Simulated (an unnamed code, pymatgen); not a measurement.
# Powder indexing, worked

Radiation: Cu Kα (mean) X-rays, λ = 1.54184 Å. One phase. Its formula is Ga2HgSe2O2. Its calculated density is 6.20 g/cm³.

Simulated with pymatgen: kinematic powder X-ray diffraction, neutral independent atoms without anomalous dispersion, Lorentz-polarisation factor of an unpolarised beam without monochromator; no thermal factor. Listed are lines of intensity 2 or more between 0° and 40°.

| 2θ (°) | I |
| --- | --- |
| 17.988 | 19.7 |
| 19.018 | 27.5 |
| 19.484 | 36.3 |
| 21.952 | 2.9 |
| 23.822 | 51.6 |
| 29.201 | 100.0 |
| 30.658 | 66.8 |
| 30.787 | 9.4 |
| 32.652 | 21.1 |
| 33.532 | 8.3 |
| 34.358 | 4.7 |
| 35.462 | 9.8 |
| 36.439 | 27.1 |
| 37.876 | 10.9 |
| 37.897 | 9.3 |
| 38.586 | 3.2 |
| 39.561 | 21.7 |

Find the lattice, the cell and the symmetry.

A cell with monoclinic axes accounts for every line: 1/d² = h²a*² + k²b*² + l²c*² + 2hl a*c* cos β*. Least squares over the listed lines gives a*² = 0.029640, b*² = 0.011480, c*² = 0.060998 and 2a*c* cos β* = 0.053942 Å⁻².

```
2θ (°)  1/d² obs     hkl  1/d² calc
17.988   0.04112     110    0.04112
19.018   0.04592     020    0.04592
19.484   0.04818  1 1 -1    0.04818
21.952   0.06100     001    0.06100
23.822   0.07167  2 0 -1    0.07167
29.201   0.10692     021    0.10692
30.658   0.11759  2 2 -1    0.11759
30.787   0.11856     200    0.11856
32.652   0.13296     130    0.13296
33.532   0.14001  1 3 -1    0.14001
34.358   0.14678  2 0 -2    0.14678
35.462   0.15606     111    0.15606
36.439   0.16448     220    0.16448
37.876   0.17723  1 1 -2    0.17723
37.897   0.17742  3 1 -1    0.17741
38.586   0.18368     040    0.18368
39.561   0.19270  2 2 -2    0.19270
```

Cell: a = 7.5133 Å, b = 9.3332 Å, c = 5.2374 Å, β = 129.37°; volume 283.9 Å³. Other choices of a and c in the same plane describe the same lattice.

All indices obey h+k=2n, so the lattice is C-centred (C). The space group sets no further condition on zones or rows. Absences alone leave C2, Cm and C2/m; intensities must choose among them.

Z = ρV/(1.6605 M) = 6.20 × 283.9/(1.6605 × 529.95) = 2.00, so Z = 2.

The structure behind the pattern is Ga₂HgSe₂O₂ in C2 (no. 5):

| site | atom | x | y | z |
| --- | --- | --- | --- | --- |
| 2a | Hg | 1/2 | 0.5058 | 0 |
| 4c | Se | 0.7124 | 0.8651 | 0.4584 |
| 2a | Ga | 0 | 0.5330 | 0 |
| 2b | Ga | 0 | 0.7301 | 1/2 |
| 4c | O | 0.1563 | 0.6290 | 0.8910 |

A made-up structure: cell and coordinates come from a r2SCAN relaxation of a made-up starting structure.

What the underlying runs cost (Ga2HgSe2O2), all on 4 threads of Arm Neoverse V1, shared host:

| program | run | level | atoms | k-mesh | cutoff | wall time |
| --- | --- | --- | --- | --- | --- | --- |
| pymatgen | X-ray powder pattern | – | – | – | – | 1.5 s |
| unnamed code | cell relaxation | r2SCAN | 7 | 6×6×7 | 500 eV | 5.9 min |

[Logs are printed without paths, hosts, clocks, repeated set-up lines and the standing remarks that a program may print on its own settings, such as how far it seeks lower states.]

[A formula made up here can match a known compound.]
